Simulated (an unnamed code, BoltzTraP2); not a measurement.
# AsN (invented, wurtzite type): band edges, effective masses and transport, part 2 of 3

Aim: where do the bands of AsN (invented, wurtzite type) have their extrema, how heavy are electrons and holes, and what Seebeck coefficient follows?

unnamed code; DFT PBEsol, scalar-relativistic, plane waves, PAW.

So far, gap on the ground-state mesh (eV): step 3 (rough relaxation) 0.457.

**4. Relaxation**

Gaps and masses hang on the geometry, which is therefore relaxed at this level first.

File input.yaml:

```yaml
crystal:
  lattice:
    - [3.8143093521, 0.0, 0.0]
    - [-1.9071546761, 3.3032887968, 0.0]
    - [0.0, 0.0, 4.7105335199]
  atoms:
    - { symbol: As, position: [0.3333333333, 0.6666666667, -0.0122910795] }
    - { symbol: As, position: [0.6666666667, 0.3333333333, 0.4877089205] }
    - { symbol: "N", position: [0.3333333333, 0.6666666667, 0.3872910795] }
    - { symbol: "N", position: [0.6666666667, 0.3333333333, 0.8872910795] }
kpoints:
  mp_grid: { grid: [12, 12, 8] }
hamiltonian:
  xc: pbesol
scf:
  occupations: { method: gaussian, width: 0.02 }
output:
  forces: true
  stress: true
  eigenvalues: true
  write_density: true
  write_potential: true
  elf: true
  volumetric_format: npy
relax:
  adjacent_minimum: "off"
  f_tol: 0.005
  max_steps: 80
  cell: { stress_tol: 0.05 }
```

Started as:

```
dft run input.yaml --threads 2 --pin off --max-ram 5120MiB --backend cpu --events-out ev --progress --plain --runs-dir out
```

Numbers of over 12 decimals in the logs are rounded to 6 here.

Log:

```text
[...]
Crystal: 4 atoms, lattice volume = 59.352 Å³
Basis set: ecut = 420 eV, 1143 PW (Γ), exchange–correlation on 54×54×64 points (8 copies of the dense FFT grid, shifted against one another)
Bands: 24, of which v1, the nominal top of the filled ones, is band 20 counted from 1 (19 counted from 0)
Symmetry: 12 space group operations
[...]
k-points: 95 of 1152 (time reversal used)
[...]
SCF iter   1: F=—  HF=-10379.785897 eV  |F-HF|=—  |Δ(HF+E_count)|=         —  Δρ=8.63e-3  dr2=3.96e-2  ethr=1.77e-3  ⟨swp⟩=5.9  Hψ=9849  notcnv=0
[...]
SCF iter   7: F=-10379.779243 eV  HF=-10379.779243 eV  |F-HF|=4.05e-9  |Δ(HF+E_count)|=   1.04e-6  Δρ=6.32e-6  dr2=2.23e-8  ethr=2.50e-10  ⟨swp⟩=8.8  Hψ=16553  notcnv=0
SCF 1 converged in 7 iterations: F = -10379.779243 eV  dr2 = 2.23e-8
  Residual-converged pass: ⟨swp⟩=1.0  Hψ=2660  notcnv=0  max |occ|·‖R‖ = 7.0e-9 eV (tolerance 1.0e-8 eV)  dr2=2.23e-8  dr2_onsite=2.05e-8  max |Δocc| = 1.1e-64
[...]
relax step   1: F+E_penalty+E_count = -10379.77924258 eV  Δ(F+E_penalty+E_count) = +0.000e0 eV  max|allowed force component| = 1.514e-3 eV/Å  Δτ_max = 0.0000 Å  P = +0.046 GPa  Ω = 59.352 Å³  (7 SCF iters, dr2 threshold 1.00e-7 eV, accepted)
Crystal: 4 atoms, lattice volume = 59.361 Å³
[...]
SCF iter   4: F=-10379.779253 eV  HF=-10379.779253 eV  |F-HF|=1.49e-9  |Δ(HF+E_count)|=   1.26e-8  Δρ=4.20e-6  dr2=8.89e-9  ethr=7.69e-11  ⟨swp⟩=6.9  Hψ=11958  notcnv=0
SCF 2 converged in 4 iterations: F = -10379.779253 eV  dr2 = 8.89e-9
relax step   2: F+E_penalty+E_count = -10379.77925317 eV  Δ(F+E_penalty+E_count) = -1.059e-5 eV  max|allowed force component| = 6.398e-3 eV/Å  Δτ_max = 0.0008 Å  P = +0.000 GPa  Ω = 59.361 Å³  energy of the carried Pulay correction = -1.836e-5 eV  (4 SCF iters, dr2 threshold 3.08e-8 eV, accepted)
Crystal: 4 atoms, lattice volume = 59.371 Å³
[...]
SCF iter   4: F=-10379.779238 eV  HF=-10379.779238 eV  |F-HF|=1.46e-11  |Δ(HF+E_count)|=   6.45e-9  Δρ=1.32e-6  dr2=7.30e-10  ethr=6.40e-12  ⟨swp⟩=5.0  Hψ=12066  notcnv=0
SCF 3 converged in 4 iterations: F = -10379.779238 eV  dr2 = 7.30e-10
[...]
relax step   3: F+E_penalty+E_count = -10379.77923786 eV  Δ(F+E_penalty+E_count) = +1.531e-5 eV  max|allowed force component| = 4.452e-3 eV/Å  Δτ_max = 0.0002 Å  P = -0.006 GPa  Ω = 59.371 Å³  energy of the carried Pulay correction = -3.712e-5 eV  (4 SCF iters, dr2 threshold 2.56e-9 eV, accepted)
[...]
SCF iter   1: F=—  HF=-10379.779265 eV  |F-HF|=—  |Δ(HF+E_count)|=         —  Δρ=4.19e-6  dr2=1.65e-9  ethr=4.29e-8  ⟨swp⟩=2.9  Hψ=15068  notcnv=0
eigensolver tolerance schedule: the retry pair's looser diagonalisation over-reported the residual by 10362.38 of it (diagonalisation noise at 0.17 of the residual, at the tolerance the schedule requests for it); recorded, not acted on — ethr = c·dr2/N_el stays at c = 1.0e-1
SCF iter   2: F=—  HF=-10379.779274 eV  |F-HF|=—  |Δ(HF+E_count)|=   9.11e-6  Δρ=2.21e-6  dr2=6.23e-10  ethr=4.14e-12  ⟨swp⟩=3.0  Hψ=4649  notcnv=0
[...]
SCF iter   4: F=-10379.779274 eV  HF=-10379.779274 eV  |F-HF|=3.64e-12  |Δ(HF+E_count)|=  7.28e-12  Δρ=1.95e-7  dr2=2.23e-11  ethr=1.00e-12  ⟨swp⟩=4.0  Hψ=9886  notcnv=0
SCF 4 converged in 4 iterations: F = -10379.779274 eV  dr2 = 2.23e-11
relax step   4: F+E_penalty+E_count = -10379.77927426 eV  Δ(F+E_penalty+E_count) = -3.640e-5 eV  max|allowed force component| = 4.476e-3 eV/Å  Δτ_max = 0.0000 Å  P = -0.005 GPa  Ω = 59.371 Å³  stress off target by 3.66e-2 GPa  SCF on the basis re-selected at this cell (its energy is not comparable with the rows above)  (4 SCF iters)
[...]
SCF converged after 4 iterations
Free energy (F): -10379.779274 eV
[...]
Internal energy: -10379.779274 eV  (E = F + TS)
E sigma→0 (E₀):  -10379.779274 eV
Fermi energy:    10.232772 eV
[...]
--- Forces (eV/Å), atoms counted from 1 ---
  atom   1  As    -0.00000000     0.00000000     0.00447550
  atom   2  As     0.00000000    -0.00000000     0.00447550
  atom   3  N      0.00000000     0.00000000    -0.00447595
  atom   4  N     -0.00000000    -0.00000000    -0.00447595
  max |Σ_I F_I| component: 8.92e-7 eV/Å
--- Stress (GPa, compression-positive) ---
        0.010084      -0.000000      -0.000000
       -0.000000       0.010084       0.000000
       -0.000000       0.000000      -0.036566
  P = ⅓ Tr σ = -0.0055 GPa (-0.055 kbar)
--- Band table (eV; the first three rows and the last of 95) ---
  k-point 0: bands = [... 16 lower, 4.6731, 6.1337, 7.1109, 7.1109, 10.6147, 10.6147, 13.5035, 13.5035]
  k-point 1: bands = [... 16 lower, 4.9175, 6.6552, 6.9896, 6.9896, 10.6761, 10.6761, 13.3209, 13.3209]
  k-point 2: bands = [... 16 lower, 5.6123, 6.6598, 6.6598, 7.5137, 10.8733, 10.8733, 12.8570, 12.8570]
  k-point 94: bands = [... 16 lower, 6.4147, 6.4147, 9.6170, 9.6170, 11.6986, 11.6986, 13.4458, 13.4458]
--- Relaxed structure (3 steps of the walk, 3 accepted, 1 SCFs on fresh bases) ---
[...]
cell:  # Å, volume = 59.3705 Å³
    - [3.816150, 2.8881505150507084e-11, 0]
    - [-1.908075, 3.304883, 0]
    - [0, 0, 4.707492]
  atoms:
    - { symbol: As, position: [0.333333, 0.666667, -0.012405] }
    - { symbol: As, position: [0.666667, 0.333333, 0.487595] }
    - { symbol: N, position: [0.333333, 0.666667, 0.387405] }
    - { symbol: N, position: [0.666667, 0.333333, 0.887405] }
```

Elapsed: 32 s, on 2 threads of Arm Neoverse V1, shared host; peak memory 0.45 GiB; 62 s of CPU time.

Little changed from the start: no atom moved by 0.005 Å and no cell edge by 0.1 %.

Numbers from this step:

```
free energy                         : -10379.7793 eV
pressure                            : -0.005466 GPa
energy per atom                     : -2594.9448 eV
VBM k                               : 0.25, 0.3333, 0
CBM k                               : 0.08333, 0.08333, 0
gap on the ground-state mesh        : 0.4480 eV
direct gap on the ground-state mesh : 1.611 eV
```

ELF in the ac plane at fractional y = 0.333, with atoms of As and N within 0.2 Å of it. It is the smooth field of the valence electrons, not physical close to the nuclei.

Ten even steps from '_' (0.05) to '@' (0.82), each cell a mean:
```
--++**++====##@@%%**##@@%%++
--==++++--==##@@**..==%%%%++
::--==--::--**@@##==**%%%%==
..........::++%%@@@@@@%%**--
__________..--**%%%%%%##==::
__________..--++******++==::
..______..::==++++====++++--
::::::::::==**++--::::++**++
----==----==****--==--++##++
----++==--==**##++====**##++
::--====----**%%%%%%%%%%##==
..--==--::::==##%%@@@@%%++::
..::::::..__..--++++++==::__
__..::::..______........____
..::--::..____..::--::::..__
::======--::--++##%%%%**--::
--==++++==--++%%@@@@@@@@**--
```
Columns run along a (3.8 Å), rows up along c (4.7 Å). Atoms in or near the plane, at fractional coordinates: As at (0.67, 0.49), N at (0.67, 0.89).

Electrostatic potential energy in the ac plane at fractional y = 0.333, with atoms of As and N within 0.2 Å of it. With pseudopotentials it is smooth inside the atoms' cores, unlike the true potential.

Ten even steps from '_' (-36 eV) to '@' (14 eV), each cell a mean:
```
@@%%%%%%%%@@@@++..____--%%@@
@@%%%%%%@@@@%%==______::##@@
@@@@@@@@@@@@@@++..____--%%@@
@@@@@@@@@@@@@@##==::--**@@@@
@@@@@@@@@@@@@@%%##**##%%%%@@
@@@@@@@@@@@@%%**++++++**##%%
@@@@@@@@@@%%##++**####++**%%
@@@@@@@@@@%%****@@@@@@##++##
@@@@@@@@@@%%++**@@@@@@%%++##
@@@@@@@@@@%%****%%@@@@##++##
@@@@@@@@@@@@##++******++##%%
@@@@@@@@@@@@%%##******##%%@@
@@@@@@@@@@@@@@@@%%%%%%%%@@@@
@@@@@@@@@@@@@@@@@@@@@@@@@@@@
@@@@%%%%@@@@@@@@@@@@@@@@@@@@
@@%%%%%%%%@@@@@@@@%%@@@@@@@@
%%%%%%%%%%@@@@%%**==++##@@@@
```
Columns run along a (3.8 Å; values clipped at the 3rd and 97th percentile), rows up along c (4.7 Å). Atoms in or near the plane, at fractional coordinates: As at (0.67, 0.49), N at (0.67, 0.89).

Valence density in the ac plane at fractional y = 0.333, with atoms of As and N within 0.2 Å of it. It is the smooth field of the valence electrons, not physical close to the nuclei.

Ten steps, logarithmic in the rise over the least value, from '0' (0 e/Å³) to '9' (27 e/Å³), each cell a mean:
```
11111123455421
10111124555421
00000123455421
00000012344311
00000012333210
00000012333210
00000013566421
00000125798631
10000125899731
10001124788531
00000113455321
00000011222210
00000000111000
00000000000000
00000000010000
00000001222110
01111112343211
```
Columns run along a (3.8 Å), rows up along c (4.7 Å). Atoms in or near the plane, at fractional coordinates: As at (0.67, 0.49), N at (0.67, 0.89).

**5. Tighter thresholds**

The runs that follow take small differences, which need a base closer to rest than an ordinary relaxation gives.

File input.yaml:

```yaml
crystal:
  lattice:
    - [3.8161496958, 0.0, 0.0]
    - [-1.9080748479, 3.3048825812, 0.0]
    - [0.0, 0.0, 4.7074919624]
  atoms:
    - { symbol: As, position: [0.3333333333, 0.6666666667, -0.0124046286] }
    - { symbol: As, position: [0.6666666667, 0.3333333333, 0.4875953714] }
    - { symbol: "N", position: [0.3333333333, 0.6666666667, 0.3874046286] }
    - { symbol: "N", position: [0.6666666667, 0.3333333333, 0.8874046286] }
kpoints:
  mp_grid: { grid: [12, 12, 8] }
hamiltonian:
  xc: pbesol
scf:
  occupations: { method: fixed }
output:
  forces: true
  stress: true
  eigenvalues: true
relax:
  adjacent_minimum: "off"
  f_tol: 0.001
  max_steps: 60
  cell: { stress_tol: 0.01 }
```

Log:

```text
[...]
Crystal: 4 atoms, lattice volume = 59.371 Å³
Basis set: ecut = 420 eV, 1143 PW (Γ), exchange–correlation on 54×54×64 points (8 copies of the dense FFT grid, shifted against one another)
Bands: 24, of which v1, the nominal top of the filled ones, is band 20 counted from 1 (19 counted from 0)
Symmetry: 12 space group operations
[...]
k-points: 95 of 1152 (time reversal used)
[...]
--- Relaxed structure (5 steps of the walk, 5 accepted, 1 SCFs on fresh bases) ---
[...]
cell:  # Å, volume = 59.3787 Å³
    - [3.816605, 0, 0]
    - [-1.908303, 3.305277, 0]
    - [0, 0.0, 4.707018]
  atoms:
    - { symbol: As, position: [0.333333, 0.666667, -0.012358] }
    - { symbol: As, position: [0.666667, 0.333333, 0.487642] }
    - { symbol: N, position: [0.333333, 0.666667, 0.387358] }
    - { symbol: N, position: [0.666667, 0.333333, 0.887358] }
[key lines of the parts left out:]
SCF converged after 6 iterations
Free energy (F): -10379.779266 eV
Fermi energy:    10.004650 eV
P = ⅓ Tr σ = 0.0006 GPa (0.006 kbar)
```

It took 42 s on 2 threads; peak memory 0.44 GiB.

Little changed from the start: no atom moved by 0.005 Å and no cell edge by 0.1 %.

This step gave:

```
pressure                     : 6.46e-4 GPa
gap on the ground-state mesh : 0.4488 eV
```

**6. Band mesh and path**

A mesh of 18×18×12 points at fixed density shows where the extrema lie and feeds the interpolation.

File input.yaml:

```yaml
crystal:
  lattice:
    - [3.8166050102, 0.0, 0.0]
    - [-1.9083025051, 3.3052768951, 0.0]
    - [0.0, 0.0, 4.7070178974]
  atoms:
    - { symbol: As, position: [0.3333333333, 0.6666666667, -0.0123581314] }
    - { symbol: As, position: [0.6666666667, 0.3333333333, 0.4876418686] }
    - { symbol: "N", position: [0.3333333333, 0.6666666667, 0.3873581314] }
    - { symbol: "N", position: [0.6666666667, 0.3333333333, 0.8873581314] }
kpoints:
  mp_grid: { grid: [12, 12, 8] }
  band_path:
    path:
      - [[0.0, 0.0, 0.0], [0.5, 0.0, 0.0], [0.33333333, 0.33333333, 0.0], [0.0, 0.0, 0.0], [0.0, 0.0, 0.5], [0.5, 0.0, 0.5], [0.33333333, 0.33333333, 0.5], [0.0, 0.0, 0.5]]
      - [[0.5, 0.0, 0.5], [0.5, 0.0, 0.0]]
      - [[0.33333333, 0.33333333, 0.5], [0.33333333, 0.33333333, 0.0]]
    npoints: 8
hamiltonian:
  xc: pbesol
scf:
  occupations: { method: gaussian, width: 0.01 }
  n_extra_bands: 10
output:
  eigenvalues: true
  boltztrap: { nscf_kmesh: [18, 18, 12] }
checkpoint:
  read: start.run
  write: ck
  compress: false
  write_wavefunctions: false
  write_every: 100000
```

Log:

```text
Warning: checkpoint.read: basis.xc_grid differs: saved 2, current 1 (points along each axis for each point of the dense box; where the key is left out runs that use forces, runs that use the stress, dielectric runs by a finite field, finite-displacement phonons, runs of phonons.displacement_patterns under a GGA or a meta-GGA, phonons by method: dfpt, dielectric runs by the response, runs on support functions, runs on [...]
[...]
Crystal: 4 atoms, lattice volume = 59.379 Å³
Basis set: ecut = 420 eV, 1143 PW (Γ)
Bands: 30, of which v1, the nominal top of the filled ones, is band 20 counted from 1 (19 counted from 0)
Symmetry: 12 space group operations
[...]
k-points: 95 of 1152 (time reversal used)
[...]
SCF iter   2: F=-10379.779256 eV  HF=-10379.779256 eV  |F-HF|=7.28e-12  |Δ(HF+E_count)|=   5.69e-9  Δρ=3.69e-7  dr2=4.88e-11  ethr=1.00e-12  ⟨swp⟩=4.1  Hψ=8408  notcnv=0
SCF 1 converged in 2 iterations: F = -10379.779256 eV  dr2 = 4.88e-11
[...]
NSCF: frozen V_eff on 75 k-points
[...]
SCF converged after 2 iterations
Free energy (F): -10379.779256 eV
[...]
Internal energy: -10379.779256 eV  (E = F + TS)
E sigma→0 (E₀):  -10379.779256 eV
Fermi energy:    10.229145 eV
[...]
--- Band table (eV; the first three rows and the last of 95) ---
  k-point 0: bands = [... 16 lower, 4.6727, 6.1288, 7.1098, 7.1098, 10.6114, 10.6114, 13.5017, 13.5017, ... 6 higher]
  k-point 1: bands = [... 16 lower, 4.9172, 6.6509, 6.9883, 6.9883, 10.6728, 10.6728, 13.3190, 13.3190, ... 6 higher]
  k-point 2: bands = [... 16 lower, 5.6121, 6.6583, 6.6583, 7.5100, 10.8701, 10.8701, 12.8548, 12.8548, ... 6 higher]
  k-point 94: bands = [... 16 lower, 6.4124, 6.4124, 9.6124, 9.6124, 11.6975, 11.6975, 13.4424, 13.4424, ... 6 higher]
```

Elapsed: 29 s, on 2 threads; peak memory 0.44 GiB.

The electronic bands at the labelled points (eV, zero at the Fermi level of the run; v1 is the highest filled band, c1 the lowest empty one):

```tsv
point	v4	v3	v2	v1	c1	c2	c3	c4
Γ	-5.56	-4.10	-3.12	-3.12	0.38	0.38	3.27	3.27
halfway	-5.00	-3.32	-3.31	-1.61	0.44	1.33	2.92	4.28
M	-5.99	-3.59	-3.09	-0.92	1.74	2.18	2.89	5.18
halfway	-6.18	-4.06	-1.95	-0.32	1.53	2.01	2.73	4.49
K	-6.69	-4.37	-0.44	-0.44	1.33	2.48	2.48	3.42
halfway	-5.14	-3.62	-2.62	-1.28	0.39	1.45	3.02	4.21
Γ	-5.56	-4.10	-3.12	-3.12	0.38	0.38	3.27	3.27
halfway	-4.62	-3.57	-3.57	-2.72	0.64	0.64	2.63	2.63
A	-4.50	-4.50	-2.61	-2.61	1.47	1.47	1.47	1.47
halfway	-4.51	-4.51	-1.88	-1.88	1.00	1.00	2.69	2.69
L	-4.46	-4.46	-1.91	-1.91	1.65	1.65	3.81	3.81
halfway	-4.00	-4.00	-1.24	-1.24	1.50	1.50	3.50	3.50
H	-3.82	-3.82	-0.62	-0.62	1.47	1.47	3.21	3.21
halfway	-4.29	-4.29	-1.51	-1.51	0.81	0.81	3.03	3.03
A	-4.50	-4.50	-2.61	-2.61	1.47	1.47	1.47	1.47
jump to L	-4.46	-4.46	-1.91	-1.91	1.65	1.65	3.81	3.81
halfway	-4.65	-4.26	-2.59	-1.79	2.08	2.42	2.79	4.59
M	-5.99	-3.59	-3.09	-0.92	1.74	2.18	2.89	5.18
jump to H	-3.82	-3.82	-0.62	-0.62	1.47	1.47	3.21	3.21
halfway	-5.29	-5.21	-0.39	-0.39	1.92	1.92	2.19	3.45
K	-6.69	-4.37	-0.44	-0.44	1.33	2.48	2.48	3.42
```

The path shows an indirect gap of 0.41 eV (valence top between M and K, conduction bottom between K and Γ). The least direct gap is 1.56 eV.

**7. Search between mesh points**

An extremum need not lie on a mesh point. Small steps around each candidate give slope and curvature, and a Newton step moves towards the true extremum.

input.yaml, the sections that differ from step 6:

```yaml
kpoints:
  mp_grid: { grid: [12, 12, 8] }
output:
  eigenvalues: true
  eigenstates:
    kpoints:
      - [0.111111111, 0.111111111, 0.0]
      - [0.143186126, 0.095073604, 0.0]
      - [0.111111111, 0.138888889, 0.0]
      - [0.111111111, 0.111111111, 0.039558107]
      - [0.133791572, 0.119412736, 0.0]
      - [0.133791572, 0.080129026, 0.0]
      - [0.133791572, 0.099770881, 0.027971806]
      - [0.133791572, 0.099770881, -0.027971806]
      [... 30 more points cut here ...]
# crystal, hamiltonian, scf, checkpoint: as in step 6
```

Log:

```text
[...]
Crystal: 4 atoms, lattice volume = 59.379 Å³
Basis set: ecut = 420 eV, 1143 PW (Γ)
Bands: 30, of which v1, the nominal top of the filled ones, is band 20 counted from 1 (19 counted from 0)
Symmetry: 12 space group operations
[...]
k-points: 95 of 1152 (time reversal used)
[...]
SCF iter   2: F=-10379.779256 eV  HF=-10379.779256 eV  |F-HF|=7.28e-12  |Δ(HF+E_count)|=   5.69e-9  Δρ=3.69e-7  dr2=4.88e-11  ethr=1.00e-12  ⟨swp⟩=4.1  Hψ=8408  notcnv=0
SCF 1 converged in 2 iterations: F = -10379.779256 eV  dr2 = 4.88e-11
[...]
SCF converged after 2 iterations
Free energy (F): -10379.779256 eV
[...]
Internal energy: -10379.779256 eV  (E = F + TS)
E sigma→0 (E₀):  -10379.779256 eV
Fermi energy:    10.229145 eV
[...]
--- Band table (eV; the first three rows and the last of 95) ---
  k-point 0: bands = [... 16 lower, 4.6727, 6.1288, 7.1098, 7.1098, 10.6114, 10.6114, 13.5017, 13.5017, ... 6 higher]
  k-point 1: bands = [... 16 lower, 4.9172, 6.6509, 6.9883, 6.9883, 10.6728, 10.6728, 13.3190, 13.3190, ... 6 higher]
  k-point 2: bands = [... 16 lower, 5.6121, 6.6583, 6.6583, 7.5100, 10.8701, 10.8701, 12.8548, 12.8548, ... 6 higher]
  k-point 94: bands = [... 16 lower, 6.4124, 6.4124, 9.6124, 9.6124, 11.6975, 11.6975, 13.4424, 13.4424, ... 6 higher]
```

The job ended after 10 s (2 threads; peak memory 0.43 GiB).

**8. Search between mesh points**

input.yaml, the sections that differ from step 7:

```yaml
output:
  eigenvalues: true
  eigenstates:
    kpoints:
      - [0.105500302, 0.105500302, 0.0]
      - [0.116191974, 0.100154466, 0.0]
      - [0.105500302, 0.114759561, 0.0]
      - [0.105500302, 0.105500302, 0.013186036]
      - [0.113060456, 0.10826751, 0.0]
      - [0.113060456, 0.09517294, 0.0]
      - [0.113060456, 0.101720225, 0.009323935]
      - [0.113060456, 0.101720225, -0.009323935]
      [... 30 more points cut here ...]
# crystal, kpoints, hamiltonian, scf, checkpoint: as in step 7
```

Log:

```text
[...]
Crystal: 4 atoms, lattice volume = 59.379 Å³
Basis set: ecut = 420 eV, 1143 PW (Γ)
Bands: 30, of which v1, the nominal top of the filled ones, is band 20 counted from 1 (19 counted from 0)
Symmetry: 12 space group operations
[...]
k-points: 95 of 1152 (time reversal used)
[...]
--- Band table (eV; the first three rows and the last of 95) ---
  k-point 0: bands = [... 16 lower, 4.6727, 6.1288, 7.1098, 7.1098, 10.6114, 10.6114, 13.5017, 13.5017, ... 6 higher]
  k-point 1: bands = [... 16 lower, 4.9172, 6.6509, 6.9883, 6.9883, 10.6728, 10.6728, 13.3190, 13.3190, ... 6 higher]
  k-point 2: bands = [... 16 lower, 5.6121, 6.6583, 6.6583, 7.5100, 10.8701, 10.8701, 12.8548, 12.8548, ... 6 higher]
  k-point 94: bands = [... 16 lower, 6.4124, 6.4124, 9.6124, 9.6124, 11.6975, 11.6975, 13.4424, 13.4424, ... 6 higher]
[key lines of the parts left out:]
SCF converged after 2 iterations
Free energy (F): -10379.779256 eV
Fermi energy:    10.229145 eV
```

Elapsed: 9.8 s, on 2 threads; peak memory 0.43 GiB.

(Continued in part 3 of 3.)

[Launcher and loader lines and one remark on files are left out of these logs.]

[Logs are printed without paths, hosts, clocks, repeated set-up lines and the standing remarks that a program may print on its own settings, such as how far it seeks lower states.]

[Hosts, paths, dates, database ids (printed as entryN), source tags and the programs' standing remarks are cut or masked in the printed files.]
